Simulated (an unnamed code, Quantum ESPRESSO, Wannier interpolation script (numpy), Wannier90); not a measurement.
# 2H MnSe2 monolayer: intrinsic Hall effects, part 3 of 3

Aim: the intrinsic anomalous Hall and Nernst conductivities of 2H MnSe2 monolayer, and how far they are converged.

Quantum ESPRESSO and Wannier90; PBE, plane waves, spinors with spin–orbit coupling; Wannier interpolation.

So far. Step 4 (Self-consistent run): The run ends ferromagnetic, in the typed pattern.

**11. Interpolation on dense meshes**

Level of this step: Wannier interpolation of PBE plane-wave DFT on spinors with spin-orbit coupling, PseudoDojo norm-conserving fully relativistic potentials; rigid bands, intrinsic parts; majority spin along the axis (Wannier interpolation script (numpy)).

The Berry curvature peaks sharply where spin–orbit coupling splits states near the Fermi energy, so the sum is repeated on finer meshes, and a temperature smooths the occupation step.

A script takes Wannier90's subspace and gauge as they are, with no iterations of its own, and reads the exact spin matrices. Pairs of states closer than 0.02 eV are damped in the spin and orbital sums (the key broadening serves the optics alone). Meshes are rounded to multiples of the Wannier mesh, and the results are averaged over the point group, which imposes its zeros and equalities. The cell holds 16.4 Å along the normal, vacuum included. Logs give S/cm of that cell; tables and results give the sheet's conductance, and components with a current or field along the normal have no meaning. The axis is that of the majority spin, which the programs print as a positive magnetization.

berry.in

```
seed = w
model = wannier90
reduce_mesh = true
fermi_energy = 1.15397
temperature = 100
threads = 4
electrons = 19
moments = -0.000 -0.000 2.472  0.000 -0.000 -0.136  -0.000 0.000 -0.136
meshes = 55 55 1  120 120 1  180 180 1
outer_window = -13.94 21.83
frozen_window = -13.94 4.15
broadening = 0.1
plane = -0.5 -0.5 -0.0  1 0 0  0 1 0
plane_points = 61
node_window = 0.2
node_mesh = 14
```

Command:

```sh
$ python berry.py berry.in
```

Output:

```text
Wannier interpolation of Berry-phase quantities

 bands 94, functions 28, k-points 25 (5 5 1), neighbours 8
 states in the outer window: 76 to 93; frozen: 26 to 26
 subspace: Omega_I = 28.6594 A^2 [...]; least singular value of the projections 3.88e-01; [...]; share on the trial orbitals 0.9659
 total spread 39.0314 A^2
   n      centre (A)                     spread (A^2)
   1    0.0000    0.0000    8.1750     2.1346
   2    0.0000    0.0000    8.1750     2.2701
   3    0.0000    0.0000    8.1750     0.6642
   4    0.0000    0.0000    8.1750     0.9370
   5    0.0000   -0.0046    8.1750     0.6401
   6    0.0000   -0.0080    8.1750     0.7720
[...]
sums are averaged over 12 operations of the point group (6 with time reversal)
 Fermi level of the model for 19 electrons at 100 K: 1.1442 eV (-10 meV from the typed one)
 model ready after 1 s

 anomalous Hall conductivity at the Fermi level (S/cm)
   mesh            T = 0: yz          zx          xy    |  T: yz          zx          xy       seconds   points summed
   55   55    1          0.0         0.0       -35.4  |         0.0         0.0       -34.9       1.0      3025
  120  120    1          0.0         0.0       -35.2  |         0.0         0.0       -34.3       1.0      2725
  180  180    1          0.0         0.0       -34.2  |         0.0         0.0       -34.3       1.9      5875
 mesh 55 55 1: spin Hall z:xy x:yz y:zx       0.7       0.8       0.3; orbital     307.8    -189.6      22.8; Nernst   0.000   0.000   0.041
 mesh 120 120 1: spin Hall z:xy x:yz y:zx       0.3       0.8       0.3; orbital     306.9    -189.0      23.1; Nernst   0.000   0.000   0.044
 mesh 180 180 1: spin Hall z:xy x:yz y:zx       0.3       0.7       0.3; orbital     307.1    -188.5      23.0; Nernst   0.000   0.000   0.039
 largest part removed by the averaging on the shifted mesh 55 55 1 (noise of model and mesh): ahc 0, shc 0, ohc 1

 at the Fermi level, T = 100 K: states below 18.999, density of states 2.684 /eV a cell
 anomalous Nernst conductivity yz zx xy (A/(m K)):     0.000     0.000     0.039
 plasma energies xx yy zz (eV):    2.253    2.253    0.000
 spin moment of the model (muB):    0.000    0.000    2.253
 orbital moment about the atoms (muB):   0.0000   0.0000   0.0902
 spin Hall conductivity ((hbar/e) S/cm); rows current, columns field
   x         0.0        0.0        0.0
             0.0        0.0        0.7
             0.0       -0.3        0.0
   y         0.0        0.0       -0.7
             0.0        0.0        0.0
             0.3        0.0        0.0
   z         0.0        0.3        0.0
            -0.3        0.0        0.0
             0.0        0.0        0.0
 orbital (atom-centred) Hall conductivity ((hbar/e) S/cm); rows current, columns field
   x         0.0        0.0        0.0
             0.0        0.0     -188.5
             0.0      -23.0        0.0
   y         0.0        0.0      188.5
             0.0        0.0        0.0
            23.0        0.0        0.0
   z         0.0      307.1        0.0
          -307.1        0.0        0.0
             0.0        0.0        0.0
[...]
curvature map on 61 x 61 points: largest |Omega| x y z (A^2)        0.0        0.0        6.6

 touching points of neighbouring bands within 0.2 eV: 14 found (0 s; the search isn't exhaustive)
    k (fractional)              lower band  E-EF (eV)  Chern number
  -0.0611   0.2964   0.0000       19       0.018 line or unresolved
   0.2964  -0.0611   0.0000       19       0.018 line or unresolved
   0.1539  -0.2772   0.0000       19       0.115 line or unresolved
  -0.2772   0.1540   0.0000       19       0.115 line or unresolved
  -0.1365  -0.1321   0.0000       20       0.175 line or unresolved
  -0.1123   0.2703   0.0000       20       0.169 line or unresolved
   0.2703  -0.1125   0.0000       20       0.169 line or unresolved
  -0.2701   0.1560   0.0000       20       0.180 line or unresolved
   0.1560  -0.2701   0.0000       20       0.180 line or unresolved
   0.2363   0.0654   0.0000       19      -0.014 line or unresolved
   0.0654   0.2363   0.0000       19      -0.014 line or unresolved
   0.3076  -0.2699   0.0000       19      -0.061 line or unresolved
  -0.2699   0.3076   0.0000       19      -0.061 line or unresolved
   0.1341   0.1363   0.0000       20       0.171 line or unresolved

 done after 7 s
```

Run time: 7.2 s. Hardware: 4 threads of Arm Neoverse V2, shared host; peak memory 0.19 GiB.

The model follows the run's bands within 1.5 eV of the Fermi energy to 18 meV r.m.s. and 62 meV at worst, inside the 50 and 400 meV that were set as limits.

On the meshes from coarse to fine the Hall conductance at 100 K reads -0.147, -0.145 and -0.145 e²/h. The last step changes it by under 1 %, so at the Fermi energy the sum has settled for this model.

On the meshes from coarse to fine the spin Hall component z:xy at 100 K reads 0.003, 0.001 and 0.001 (hbar/e) e²/h. The value is small.

T = 100 K, mesh [180, 180, 1]. Table of anomalous Hall conductivity, xy by shift of the Fermi energy, zero at the neutral filling:

shift of the Fermi energy (eV), anomalous Hall conductivity, xy (e²/h) and a bar from the least value:
```
    -1.50      -0.11 #####################
    -1.35       0.42 ##############################
    -1.20       0.27 ###########################
    -1.05       0.02 #######################
    -0.95       0.04 ########################
    -0.80       0.04 ########################
    -0.65      -0.10 #####################
    -0.50       0.02 #######################
    -0.35       0.00 #######################
    -0.20      -0.05 ######################
    -0.05      -0.12 #####################
     0.00      -0.14 #####################
     0.05      -0.17 ####################
     0.20      -0.43 ################
     0.35      -0.14 #####################
     0.50      -0.29 ##################
     0.65      -0.40 ################
     0.80      -0.51 ##############
     0.95      -0.66 ############
     1.05      -0.79 ##########
     1.20      -0.86 ########
     1.35      -1.36 
     1.50       0.25 ###########################
```

Bands and moments of 0 K. Table of anomalous Nernst conductivity, xy by T:

```tsv
T (K)	anomalous Nernst conductivity, xy (nA/K)
50	0.036
100	0.064
150	0.093
200	0.139
300	0.293
400	0.461
500	0.574
```

T = 100 K, mesh [180, 180, 1]. The spin Hall conductivity, z:xy by shift of the Fermi energy, zero at the neutral filling:

shift of the Fermi energy (eV), spin Hall conductivity, z:xy ((hbar/e) e²/h) and a bar from the least value:
```
    -1.50      0.187 ###############
    -1.40      0.249 #################
    -1.30      0.508 #########################
    -1.20      0.230 ################
    -1.10      0.014 #########
    -1.00     -0.001 #########
    -0.90     -0.014 ########
    -0.80     -0.013 #########
    -0.65      0.049 ##########
    -0.55      0.009 #########
    -0.45      0.003 #########
    -0.35      0.010 #########
    -0.25      0.017 #########
    -0.15      0.007 #########
    -0.05      0.005 #########
     0.00      0.001 #########
     0.05      0.007 #########
     0.15     -0.004 #########
     0.25     -0.285 
     0.35     -0.018 ########
     0.45      0.107 ############
     0.55      0.178 ###############
     0.65      0.212 ################
     0.80      0.268 #################
     0.90      0.313 ###################
     1.00      0.363 ####################
     1.10      0.408 ######################
     1.20      0.422 ######################
     1.30      0.230 ################
     1.40      0.311 ###################
     1.50      0.672 ##############################
```

The orbital current is built from atom-centred L of all projected shells; its size, and at times its sign, hang on that choice and on the model.

T = 100 K, mesh [180, 180, 1]. Table of orbital Hall conductivity, z:xy by shift of the Fermi energy, zero at the neutral filling:

shift of the Fermi energy (eV), orbital Hall conductivity, z:xy ((hbar/e) e²/h) and a bar:
```
    -1.50       0.62 
    -1.35       0.79 #
    -1.20       1.50 ####
    -1.05       1.42 ###
    -0.95       1.32 ###
    -0.80       0.66 #
    -0.65       0.49 
    -0.50       0.80 #
    -0.35       0.93 ##
    -0.20       1.11 ##
    -0.05       1.27 ###
     0.00       1.30 ###
     0.05       1.32 ###
     0.20       1.59 ####
     0.35       2.00 #####
     0.50       2.54 #######
     0.65       2.76 ########
     0.80       2.96 #########
     0.95       3.17 ##########
     1.05       3.19 ##########
     1.20       3.31 ##########
     1.35       6.22 ####################
     1.50       8.92 ##############################
```

Sign(Ω) log10(1 + |Ω|/Å²), Ω along z of the filled states over k along [1.0, 0.0, 0.0] and k along [0.0, 1.0, 0.0].

Values, 12 rows by 16 columns, each cell a mean:
```
 0.119 -0.169  0.103  0.414  0.457  0.416 -0.130 -0.127  0.268  0.411 -0.340 -0.353 -0.342 -0.303  0.063  0.361
 0.254  0.126 -0.039 -0.034  0.124  0.097 -0.128 -0.050  0.153  0.296 -0.301 -0.287 -0.187 -0.200 -0.304 -0.103
-0.285  0.117  0.157  0.011 -0.277 -0.634 -0.448 -0.070  0.128  0.183 -0.137 -0.367 -0.242 -0.158 -0.236 -0.362
-0.409 -0.059  0.390  0.393  0.259 -0.391 -0.675 -0.203  0.357  0.455  0.301 -0.235 -0.376 -0.318 -0.304 -0.367
 0.107  0.143  0.391  0.581  0.794  0.294 -0.221 -0.213  0.351  0.739  0.626  0.375  0.097  0.032  0.004  0.044
 0.266  0.150  0.147  0.239  0.559  0.372  0.032 -0.104 -0.006  0.284  0.549  0.314  0.152  0.136  0.241  0.313
-0.216 -0.162 -0.074 -0.077 -0.145 -0.337 -0.318 -0.143 -0.086 -0.144 -0.309 -0.306 -0.140 -0.084 -0.081 -0.172
 0.256  0.233  0.174  0.145 -0.154 -0.651 -0.675 -0.278  0.171  0.181 -0.257 -0.656 -0.620 -0.252  0.134  0.170
 0.399  0.327  0.342  0.424  0.408 -0.029 -0.385 -0.110  0.490  0.751  0.644  0.025 -0.336 -0.215  0.372  0.453
 0.398  0.265  0.186  0.273  0.403  0.406 -0.112 -0.050  0.167  0.482  0.592  0.360  0.080 -0.096  0.092  0.413
 0.281  0.325  0.226  0.215  0.309  0.381 -0.085 -0.081  0.116  0.209  0.255  0.213  0.166  0.102 -0.055 -0.055
-0.162  0.178  0.376  0.379  0.386  0.388 -0.015 -0.164  0.226  0.276 -0.155 -0.405 -0.251  0.109  0.269 -0.003
```
Columns: k along [1.0, 0.0, 0.0] from -0.5 to 0.5; rows upwards: k along [0.0, 1.0, 0.0] from -0.5 to 0.5.

**12. Spin Hall conductivity by postw90**

postw90 gives one component by its own formula, as a check of size and sign.

w.win

```
(the same file with)
berry = true
berry_task = shc
shc_method = qiao
berry_kmesh = 55 55 1
shc_alpha = 1
shc_beta = 2
shc_gamma = 3
kubo_adpt_smr = false
kubo_smr_fixed_en_width = 0.05
fermi_energy_min = 0.1540
fermi_energy_max = 2.1540
fermi_energy_step = 0.1
```

Command:

```sh
$ OMP_NUM_THREADS=1 mpirun -n 4 postw90.x w > shc.out
```

Output:

```text
[excerpt: banners, tables of k-points and intermediate centres left out]
                                    SYSTEM
                                    ------
                              Lattice Vectors (Ang)
                    a_1     3.352779  -0.000000   0.000000
                    a_2    -1.676389   2.903592   0.000000
                    a_3     0.000000   0.000000  16.350000
                   Unit Cell Volume:     159.16890  (Ang^3)
                        Reciprocal-Space Vectors (Ang^-1)
                    b_1     1.874023   1.081968  -0.000000
                    b_2     0.000000   2.163936  -0.000000
                    b_3    -0.000000  -0.000000   0.384293
 *----------------------------------------------------------------------------*
 |   Site       Fractional Coordinate          Cartesian Coordinate (Ang)     |
 +----------------------------------------------------------------------------+
 | mn   1   0.00000   0.00000   0.50000   |    0.00000   0.00000   8.17500    |
 | se   1   0.33333   0.66667   0.59283   |   -0.00000   1.93573   9.69283    |
 | se   2   0.33333   0.66667   0.40717   |   -0.00000   1.93573   6.65717    |
 *----------------------------------------------------------------------------*
 *-------------------------------- POSTW90 -----------------------------------*
 |  Number of Wannier Functions               :                28             |
 |  Number of electrons per state             :                 1             |
 |  Scissor shift applied to conduction bands :             0.000             |
 |  Number of valence bands                   :       not defined             |
 |  Fermi energy     :      21 steps from    0.154 to    2.154 eV             |
 |  Output verbosity (1=low, 5=high)          :                 1             |
[... cut ...]
 | Completeness relation is fully satisfied [Eq. (B1), PRB 56, 12847 (1997)]  |
 +----------------------------------------------------------------------------+
 |                  b_k Vectors (Ang^-1) and Weights (Ang^2)                  |
 |                  ----------------------------------------                  |
 |            No.         b_k(x)      b_k(y)      b_k(z)        w_b           |
 |            ---        --------------------------------     --------        |
 +----------------------------------------------------------------------------+
 |                           b_k Directions (Ang^-1)                          |
 |                           -----------------------                          |
 |            No.           x           y           z                         |
 |            ---        --------------------------------                     |
 +----------------------------------------------------------------------------+
 Reading restart information from file w.chk :
 written on   at 23:23:19 ... done
 Reading overlaps from w.mmn in get_AA_R
 Computed and read Wannier centres different. This can happen for guiding_centres=T
 Reading spin matrices from w.spn in get_SS_R : Created
 Reading spin matrices from w.spn in get_SHC_R : Created
 Reading overlaps from w.mmn in get_SHC_R
 Properties calculated in module  b e r r y
   * Spin Hall Conductivity
     Qiao's SHC (Phys.Rev.B 98.214402)
     Fermi energy scan
 Calculation started
   k-points       wall      diff
 Interpolation grid: 55 55 1
 Using fixed smearing
       fixed smearing width    0.050 eV
 Output data files related to Spin Hall conductivity:
   * w-shc-fermiscan.dat
 All done: postw90 exiting
```

T = 0 K, mesh [55, 55, 1]. Table of spin Hall conductivity, z:xy by shift of the Fermi energy, zero at the Fermi energy typed for the model:

```tsv
shift of the Fermi energy (eV)	spin Hall conductivity, z:xy ((hbar/e) e²/h)
-1.000	0
-0.900	-0.03
-0.800	-0.064
-0.700	0.063
-0.600	-0.041
-0.500	0.014
-0.400	0.011
-0.300	0.012
-0.200	0.009
-0.100	0.004
0.000	-0.005
0.100	0.042
0.200	-0.118
0.300	-0.016
0.400	0.063
0.500	0.148
0.600	0.19
0.700	0.234
0.800	0.265
0.900	0.309
1.000	0.352
```

The scan is centred on the Fermi energy typed for the model. At zero temperature and on this coarse mesh it is a rough check: at zero shift it gives -0.005 against 0.001 from the script's dense sum.

**13. Size in conductance quanta**

The log gives -34.3 S/cm for a cell 16.35 Å high. A sheet's conductance is that value times the height: -34.3 S/cm × 16.35×10⁻⁸ cm = -0.560×10⁻⁵ S. One quantum is e²/h = 3.874×10⁻⁵ S, so the sheet carries -0.145 e²/h, whatever the vacuum.

**14. What came out**

* state: ferromagnetic
* anomalous Hall conductivity at 100 K, σ_xy: -0.145 e²/h
* anomalous Nernst conductivity at 100 K, α_xy: 0.064 nA/K
* spin Hall conductivity z:xy (spin:current,field) at 100 K: 0.001 (hbar/e) e²/h
* Wannier functions: 28, miss along the path 18 meV r.m.s. near the Fermi energy

What this shows: At 100 K the intrinsic Hall conductivity of the sheet is -0.145 e²/h. The spin Hall conductivity z:xy is 0.001 (hbar/e) e²/h. A shift of the Fermi energy by ±0.1 eV moves the largest component between -0.373 and -0.095 e²/h, so doping, disorder or another functional can change it much. The curvature on the map reaches about 6.6 Å². In the results only the spin Hall component with the spin along the moments is given; where spin–orbit splittings are small, it also hangs on the damping of close pairs (0.02 eV here). Only the intrinsic part is computed; wherever there are carriers, scattering adds side-jump and skew parts of either sign. The typed magnetic state was kept; it was not shown to be the lowest, and a real sample may order otherwise.

[Logs and program files are shortened in this print: banners, set-up blocks, solver, clock and traceback lines can be left out without a mark of their own.]

[Logs are printed without paths, hosts, clocks, repeated set-up lines and the standing remarks that a program may print on its own settings, such as how far it seeks lower states.]

[Hosts, paths, dates, database ids (printed as entryN), source tags and the programs' standing remarks are cut or masked in the printed files.]

[Where a cell is said to come from a database of computed structures, the database is the Materials Project.]

[Lattice constants of own cells that a recipe calls measured were typed without a cited source.]

[This study's Quantum ESPRESSO runs used version 7.5.]
